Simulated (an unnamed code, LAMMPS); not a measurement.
# An extra electron or hole in a frame of amorphous poly(vinyl chloride) (as short chains C22Cl10H36) from 300 K (136 atoms), part 2 of 5

Aim: add and remove one electron in a frame of amorphous poly(vinyl chloride) (as short chains C22Cl10H36) from 300 K (136 atoms), with atoms held and relaxed, and read trapping energy and localisation.

unnamed code; Kohn-Sham DFT, PBE+D4, PAW (set soft_2), plane waves.

The cell: 44 C, 20 Cl and 72 H. The network of contacts between molecules at the start is that of the classical potential that made the cell. Sampling is at Γ alone, for a cell whose shortest periodic width is 12 Å.

So far. Step 2 (Single point at the start): The r.m.s. force at the start is 0.93 eV/Å. Step 3 (Relaxation): The relaxation converged after 19 steps, 6.27 eV below its start, with a largest force component of 0.027 eV/Å.

**4. Single point at the relaxed geometry**

The electronic structure is read at the final geometry, in a run of its own.

Contents of input.yaml:

```yaml
crystal:
  lattice:
    - [11.63823, 0.0, 0.0]
    - [0.0, 11.63823, 0.0]
    - [0.0, 0.0, 11.63823]
  atoms:
    - { symbol: C, position: [0.01639, 0.52482, 0.79561] }
    - { symbol: C, position: [0.90466, 0.59292, 0.80136] }
    - { symbol: C, position: [0.88465, 0.67839, 0.70434] }
    - { symbol: Cl, position: [0.9915, 0.7927, 0.71274] }
    - { symbol: C, position: [0.88916, 0.6297, 0.58289] }
    - { symbol: C, position: [0.80544, 0.53108, 0.56578] }
    [... 124 atom lines left out ...]
    - { symbol: H, position: [0.49309, 0.84446, 0.69795] }
    - { symbol: H, position: [0.40808, 0.86767, 0.57409] }
    - { symbol: H, position: [0.59299, 0.03461, 0.6612] }
    - { symbol: H, position: [0.44446, 0.13999, 0.54899] }
    - { symbol: H, position: [0.44658, 0.03146, 0.44143] }
    - { symbol: H, position: [0.56951, 0.12048, 0.46486] }
kpoints:
  mp_grid: { grid: [1, 1, 1] }
hamiltonian:
  xc: pbe
  dispersion: d4
scf:
  occupations: { method: fixed }
output:
  forces: true
  stress: true
  populations: true
  dos:
    method: { smearing: { sigma: 0.1 } }
    de: 0.1
    projected: { site_lists: { C: [C], Cl: [Cl], H: [H] } }
  eigenvalues: true
  write_density: true
  write_potential: true
  volumetric_format: npy
```

Started as:

```console
> dft run input.yaml --threads 4 --pin off --max-ram 8192MiB --backend cpu --events-out ev --progress --plain --runs-dir out
```

Numbers of over 12 decimals in the logs are rounded to 6 here.

The program printed:

```text
[...]
Crystal: 136 atoms, lattice volume = 1576.380 Å³
Basis set: ecut = 420 eV, 31031 PW (Γ), exchange–correlation on 160×160×160 points (8 copies of the dense FFT grid, shifted against one another)
Bands: 330, of which v1, the nominal top of the filled ones, is band 194 counted from 1 (193 counted from 0)
Symmetry: 1 space group operations
[...]
k-points: 1
[...]
SCF iter   1: F=—  HF=-33808.525660 eV  |F-HF|=—  |Δ(HF+E_count)|=         —  Δρ=3.35e-3  dr2=2.67e-1  ethr=1.77e-3  ⟨swp⟩=5.0  Hψ=1120  notcnv=0  defer=134
[...]
SCF iter   8: F=-33808.500180 eV  HF=-33808.500180 eV  |F-HF|=7.76e-9  |Δ(HF+E_count)|=   3.60e-7  Δρ=1.73e-6  dr2=6.10e-8  ethr=2.58e-11  ⟨swp⟩=22.0  Hψ=3172  notcnv=0
SCF 1 converged in 8 iterations: F = -33808.500180 eV  dr2 = 6.10e-8
[...]
WARN: The input density's exchange-correlation potential varies sharply where the density is thin. Do not read a vacuum level from v_tot or v_xc, or from such a field of the output density. On a cell that repeats whose density bears no net charge and no dipole along the vacuum's axis use v_es (v_loc + v_h of the components); [...]
SCF converged after 8 iterations
Free energy (F): -33808.500180 eV
[...]
Internal energy: -33808.500180 eV  (E = F + TS)
E sigma→0 (E₀):  -33808.500180 eV
Fermi energy:    -0.118284 eV
[...]
--- Forces (eV/Å), atoms counted from 1 ---
  atom   1  C     -0.00657027    -0.01108091     0.00005570
  atom   2  C      0.02353956     0.00830230    -0.00116413
  atom   3  C     -0.00884620    -0.01094495     0.00384664
  atom   4  Cl    -0.00455585     0.00516540    -0.00379952
  atom   5  C     -0.00661117    -0.00188660    -0.00174432
  atom   6  C      0.00405219    -0.01000939    -0.00071071
  atom   7  Cl    -0.00070662     0.00219427    -0.00661593
  atom   8  C      0.01226607     0.00972916    -0.00200541
  atom   9  C      0.01558613    -0.00707952     0.00135025
  atom  10  Cl     0.00384163     0.00472504     0.01760073
  atom  11  C     -0.02799574    -0.00748780    -0.01287402
  atom  12  C     -0.00442028    -0.00736125     0.00489930
  atom  13  Cl     0.00966755     0.00597333    -0.00542110
  atom  14  C     -0.01235519     0.00271425     0.01454843
[...]
atom 135  H     -0.00128204    -0.00075545     0.00172643
  atom 136  H      0.00221622     0.00537172     0.00009312
  max |Σ_I F_I| component: 5.85e-5 eV/Å
--- Stress (GPa, compression-positive) ---
        0.132832       0.228417      -0.066006
        0.228417       0.415831       0.005120
       -0.066007       0.005120       0.236573
  P = ⅓ Tr σ = 0.2617 GPa (2.617 kbar)
--- Band table (eV) ---
[...]
--- Löwdin populations: 136 sites ---
  site symbol       q [e]
     0      C      4.4596
     1      C      4.2669
     2      C      4.0417
[...]
135      H      0.7868
  spilling = 0.009943 (of n_electrons = 388.000000)
```

Run time: 9.9 s. Hardware: 4 threads of Intel Xeon 6975P-C (Granite Rapids), shared host; peak memory 1.9 GiB.

The program notes that the exchange-correlation potential is rough where the density is thin.

The run gave:

* free energy: -33808.5002 eV
* free energy per atom: -248.5919 eV/atom
* SCF cycles: 8
* pressure: 0.2617 GPa
* r.m.s. force component: 0.00613 eV/Å
* longest force: 0.04039 eV/Å
* Fermi energy: -0.1183 eV
* gap (highest filled to lowest empty level): 4.828 eV
* spilling of the projection: 0.009943

Löwdin charges by element (they lack the spilled electrons, 0.028 e an atom on average):

```
element  coordination  atoms  mean charge (e)  spread   least     most
      C           all     44           -0.184   0.141  -0.460  -0.0259
     Cl           all     20           -0.102  0.0103  -0.126  -0.0817
      H           all     72            0.194  0.0105   0.170    0.222
```

States in the cell by windows of 1 eV, zero at the Fermi level; the larger projections on atomic orbitals stand beside the total:

```
from (eV)  to (eV)  total   C p  Cl p   H s  C s  Cl s
      -14      -13   14.5   2.3   0.0   1.1  3.8   7.1
      -13      -12   18.4   3.4   0.1   2.3  6.8   5.7
      -12      -11   11.1   2.8   0.1   2.1  5.2   0.9
      -11      -10    4.9   1.3   0.2   0.8  1.9   0.6
      -10       -9   11.9   3.5   0.6   2.4  4.2   1.0
       -9       -8   16.4   5.6   1.0   4.1  4.4   1.0
       -8       -7   10.8   3.7   0.9   2.8  2.5   0.7
       -7       -6   15.9  10.7   1.6   2.5  0.2   0.4
       -6       -5   32.7  21.1   4.9   4.7  0.5   1.0
       -5       -4   31.6  19.6   5.5   5.3  0.5   0.5
       -4       -3   38.4  21.9   7.6   7.9  0.4   0.2
       -3       -2   56.2  28.3  13.5  13.5  0.3   0.2
       -2       -1   36.0   5.4  26.8   3.2  0.3   0.0
       -1        0   48.7   5.8  40.2   2.1  0.3   0.0
        0        1    0.5   0.1   0.4   0.0  0.0   0.0
        1        4    0.0   0.0   0.0   0.0  0.0   0.0
        4        5    4.0   1.3   1.1   0.4  0.4   0.2
```

With fixed occupations the program's Fermi level is the highest filled level; weight inside the gap is the broadening of levels at its edges.

Between -17 and -14 eV lie 40 more states.

The levels nearest the highest filled one (over half full), pooled over k-points and spins:

```
level less the highest filled one (eV)  occupation
                                -0.428           2
                                -0.354           2
                                -0.302           2
                                -0.288           2
                                -0.185           2
                                     0           2
                                  4.83           0
                                  4.96           0
                                  5.16           0
                                  5.19           0
                                  5.24           0
                                  5.25           0
```

Valence density in the bc plane at fractional x = 0.028, with atoms of C and Cl and H within 0.2 Å of it. It is the smooth field of the valence electrons, not physical close to the nuclei.

Ten even steps from '0' (0.0 e/Å³) to '9' (1.8 e/Å³), each cell a mean:
```
000121000000000000000002331000000
000121000000000000000000110000000
000000000000001552100000000000000
000000000000001697420000000000000
000000000000001489951000011100000
000000000000002588631001367520000
000000000000002763210001598741000
233221100000000110000001478731000
478778410000000000000000123210001
269986300000110000000000000000000
148741000024663100000000000000000
369731000158587200000000000000111
799951000159687200000000000013566
766752000024653100000000000014899
311110000001111000000000000002697
210000000000000000000000000012686
520000000122100000000000012235899
630000000268521000000000137888888
210000001489743432100000136996322
000001234566568886200000014774100
000001368632248897200000114795200
000000378510025764100134346997310
000000123100001110000279865553210
000000000000000000000135642110000
```
Columns run along b (11.6 Å), rows up along c (11.6 Å). Atoms in or near the plane, at fractional coordinates: C at (0.52, 0.80), Cl at (0.38, 0.49), C at (0.08, 0.60), C at (0.07, 0.48), C at (0.95, 0.43), C at (0.95, 0.30), C at (0.84, 0.23), C at (0.85, 0.10), H at (0.47, 0.87), H at (0.47, 0.72), H at (0.17, 0.63).

Electrostatic potential energy in the bc plane at fractional x = 0.028, with atoms of C and Cl and H within 0.2 Å of it. With pseudopotentials it is smooth inside the atoms' cores, unlike the true potential.

Ten even steps from '0' (-48 eV) to '9' (6 eV), each cell a mean:
```
999978999999999999999999889999999
999878999999999999999999999999999
999999999999998348999999999999999
999999999999998544689999999999999
999999999999999710079999999999999
999999999999999631389999864689999
999999999999997258899999620269999
888898999999999889999999742479999
753253489999999999999999988899999
840036799999999999999999999999999
974479999986458999999999999999999
842379999961004899999999999999988
610069999962004899999999999998534
653578999997558999999999999997100
889999999999999999999999999998424
899999999999999999999999999998645
689999999999999999999999998877100
689999999864689999999999985115423
999999999720167779999999984005888
999999987753463125999999997557999
999999842588872004899999997214899
999999864689986457999988775002799
999999988999999999999854247547899
999999999999999999999986468999999
```
Columns run along b (11.6 Å; values clipped at the 3rd and 97th percentile), rows up along c (11.6 Å). Atoms in or near the plane, at fractional coordinates: C at (0.52, 0.80), Cl at (0.38, 0.49), C at (0.08, 0.60), C at (0.07, 0.48), C at (0.95, 0.43), C at (0.95, 0.30), C at (0.84, 0.23), C at (0.85, 0.10), H at (0.47, 0.87), H at (0.47, 0.72), H at (0.17, 0.63).

Between filled and empty levels lie 4.83 eV (at Γ alone); a semilocal functional tends to put such gaps too low. In a disordered cell it changes from sample to sample, and tail or defect levels can set it. Mean Löwdin charges: C -0.18, Cl -0.10, H +0.19 e (they miss 0.99 % of the electrons, so they add up to more than the cell's charge). The largest share in the top eV of filled states is Cl p (83 % of the projected weight), and in the lowest eV of empty states C p (39 % of the projected weight).

**5. An extra electron, atoms held**

The electron count changes by one with the atoms held: a vertical process, on a uniform background, with spin and a narrow Fermi–Dirac smearing. Its energy against the neutral cell hangs on the program's zero of potential.

Contents of input.yaml:

```yaml
crystal:
  lattice:
    - [11.63823, 0.0, 0.0]
    - [0.0, 11.63823, 0.0]
    - [0.0, 0.0, 11.63823]
  atoms:
    [... the 136 atom lines of step 4 ...]
total_charge: -1
kpoints:
  mp_grid: { grid: [1, 1, 1] }
hamiltonian:
  xc: pbe
  dispersion: d4
scf:
  occupations: { method: fermi_dirac, width: 0.01 }
  lower_state_search: "off"
output:
  forces: true
  stress: true
  populations: intrinsic
  dos:
    method: { smearing: { sigma: 0.15 } }
    de: 0.1
    projected: { site_lists: { C: [C], Cl: [Cl], H: [H] } }
  eigenvalues: true
  write_density: true
  write_potential: true
  volumetric_format: npy
magnetization:
  spin_polarized: true
  initial_magnetization: 1
```

The program printed:

```text
[...]
Crystal: 136 atoms, lattice volume = 1576.380 Å³
Basis set: ecut = 420 eV, 31031 PW (Γ), exchange–correlation on 160×160×160 points (8 copies of the dense FFT grid, shifted against one another)
Bands: 331, of which v1, the nominal top of the filled ones, is band 195 counted from 1 (194 counted from 0)
Symmetry: 1 space group operations
[...]
k-points: 1
[...]
Starting moments: Σ|m| = 1 μB on 136 of 136 sites
[...]
SCF iter   1: F=—  HF=-33896.497498 eV  |F-HF|=—  |Δ(HF+E_count)|=         —  Δρ=5.68e-2 (↑5.64e-2 ↓5.68e-2)  dr2=3.00e2  dr2_m=3.12e-2  M=1.000 μB ∫|m|=1.019 μB  β_m=1.00  ethr=3.10e-3  ⟨swp⟩=6.0  Hψ=3006  notcnv=0  defer=30
[...]
spin=Collinear: Resta preconditioning applied to the charge; magnetization (m = ρ↑ − ρ↓) channel mixes plain (no charge-response kernel on spin).
SCF iter   2: F=—  HF=-33832.205531 eV  |F-HF|=—  |Δ(HF+E_count)|=         —  Δρ=3.37e-2 (↑3.36e-2 ↓3.37e-2)  dr2=8.59e1  dr2_m=5.65e-3  M=0.999 μB ∫|m|=1.049 μB  β_m=0.30  ethr=3.10e-3  ⟨swp⟩=3.0  Hψ=1178  notcnv=0  defer=259
[...]
SCF iter  10: F=—  HF=-33803.757965 eV  |F-HF|=—  |Δ(HF+E_count)|=   3.54e-3  Δρ=4.73e-4 (↑4.73e-4 ↓2.70e-4)  dr2=6.00e-3  dr2_m=1.47e-3  M=0.993 μB ∫|m|=1.057 μB  β_m=0.30  ethr=8.95e-6  ⟨swp⟩=3.5  Hψ=711  notcnv=0  defer=248
[...]
spin-set hold released at iteration 10 (site moments contracting): the magnetisation degrees of freedom join the quasi-Newton model from the next iteration; the mixer history was flushed
SCF iter  11: F=—  HF=-33803.759118 eV  |F-HF|=—  |Δ(HF+E_count)|=   1.15e-3  Δρ=4.01e-4 (↑4.01e-4 ↓2.02e-4)  dr2=1.51e-2  dr2_m=5.08e-4  M=0.997 μB ∫|m|=1.064 μB  β_m=0.24  ethr=1.54e-6  ⟨swp⟩=3.0  Hψ=733  notcnv=0  defer=248
[...]
SCF iter  22: F=-33803.760223 eV  HF=-33803.760223 eV  |F-HF|=9.46e-10  |Δ(HF+E_count)|=  1.16e-10  Δρ=1.47e-7 (↑1.47e-7 ↓2.84e-8)  dr2=1.27e-9  dr2_m=8.58e-11  M=0.999 μB ∫|m|=1.080 μB  ethr=1.48e-12  ⟨swp⟩=5.0  Hψ=2419  notcnv=0
SCF 1 converged in 22 iterations: F = -33803.760223 eV  dr2 = 1.27e-9
[...]
SCF converged after 22 iterations
Magnetization: 0.9992 μB (194.9996 up, 194.0004 down)
Absolute magnetization: 1.0780 μB (∫|ρ↑−ρ↓|, with the PAW one-centre terms)
[...]
Per-site moments (μB) at R_I (Å): [(0.000183683, 0.452703), (-0.000189653, 0.452201), (0.00499671, 0.452002), (0.00496408, 0.752271), (0.000343145, 0.453555), [...]
Free energy (F): -33803.760223 eV
[...]
Internal energy: -33803.752974 eV  (E = F + TS)
E sigma→0 (E₀):  -33803.756598 eV
Entropy (-TS):   -0.007250 eV (-0.053 meV/atom)
Fermi energy:    4.912860 eV
[...]
--- Forces (eV/Å), atoms counted from 1 ---
  atom   1  C     -0.00078042    -0.01115230     0.01671973
  atom   2  C     -0.00034532     0.01200765    -0.02340577
  atom   3  C     -0.18139898    -0.03659831    -0.04204104
  atom   4  Cl     0.16892417     0.05180747     0.05051767
  atom   5  C      0.00192028    -0.16945997    -0.03137851
  atom   6  C      0.45836014    -0.14915431    -0.07423952
  atom   7  Cl    -0.53062663     0.20872996     0.09184346
  atom   8  C      0.05179712     0.03497044     0.10920433
  atom   9  C     -0.01751450    -0.00220426    -0.06002934
  atom  10  Cl     0.02067784    -0.01582454     0.02142051
  atom  11  C     -0.00239498     0.00315918    -0.00421155
  atom  12  C     -0.03269441    -0.08821118     0.01439699
  atom  13  Cl     0.03091690     0.05157836    -0.02040219
  atom  14  C      0.00618162     0.01152160    -0.04566221
[...]
atom 135  H      0.00254544    -0.00868095    -0.01537359
  atom 136  H      0.02331050    -0.00619378    -0.04452290
  max |Σ_I F_I| component: 8.79e-6 eV/Å
--- Stress (GPa, compression-positive) ---
        0.678294       0.255950      -0.296844
        0.255950       0.496398       0.019681
       -0.296844       0.019681       0.225069
  P = ⅓ Tr σ = 0.4666 GPa (4.666 kbar)
--- Band table (eV) ---
[...]
--- intrinsic populations: 136 sites ---
  site symbol       q [e]    m [muB]
     0      C      4.5219     0.0014
     1      C      4.3226    -0.0005
     2      C      4.1119     0.0246
[...]
135      H      0.8092     0.0028
  spilling = 0.000000 (of n_electrons = 389.000000)
```

It took 35 s on 4 threads; peak memory 3 GiB.

An extra electron, atoms held: the energy stands 4.74 eV above that of the reference, with a moment of 1.00 μB.

The levels nearest the highest filled one (over half full), pooled over k-points and spins:

```
level less the highest filled one (eV)  occupation
                                 -5.12           1
                                 -5.04           1
                                 -5.04           1
                                     0       0.883
                                0.0405       0.117
                                0.0985           0
                                 0.126           0
                                 0.134           0
```

Spin density in the bc plane at fractional x = 0.028, with atoms of C and Cl and H within 0.2 Å of it.

Ten even steps from '0' (-0.08 × 1e-2 e/Å³) to '9' (1.42 × 1e-2 e/Å³), each cell a mean:
```
000000001110000000000000000000000
000000000000000000000000000000000
000000000000000000000000000000000
000000000000000000000000000000000
000000000000000000000000000000000
000000000000000000000000120011100
000000000000000000000001330111100
000000000000000000000001220011000
000000000000000000000000110000000
000000000000000000000000000000000
000000000001000000001100000000000
000000000001100000000000000000000
001100000000000000000000000000000
000000000000100000000000000000000
000000000000000000000000000000000
000000000000000000000000000000110
100000000000000000000000000001472
200000000001110000000000011100122
000000000002310000000000000000001
000000000001110000000000000000000
000000000000000000000000012313200
000000000000000000000000011279410
000000000000000000000010000155200
000000001110000000000011100011000
```
Columns run along b (11.6 Å), rows up along c (11.6 Å). Atoms in or near the plane, at fractional coordinates: C at (0.52, 0.80), Cl at (0.38, 0.49), C at (0.08, 0.60), C at (0.07, 0.48), C at (0.95, 0.43), C at (0.95, 0.30), C at (0.84, 0.23), C at (0.85, 0.10), H at (0.47, 0.87), H at (0.47, 0.72), H at (0.17, 0.63).

(Part 2 of 5 ends here.)

[Logs are printed without paths, hosts, clocks, repeated set-up lines and the standing remarks that a program may print on its own settings, such as how far it seeks lower states.]

[Hosts, paths, dates, database ids (printed as entryN), source tags and the programs' standing remarks are cut or masked in the printed files.]
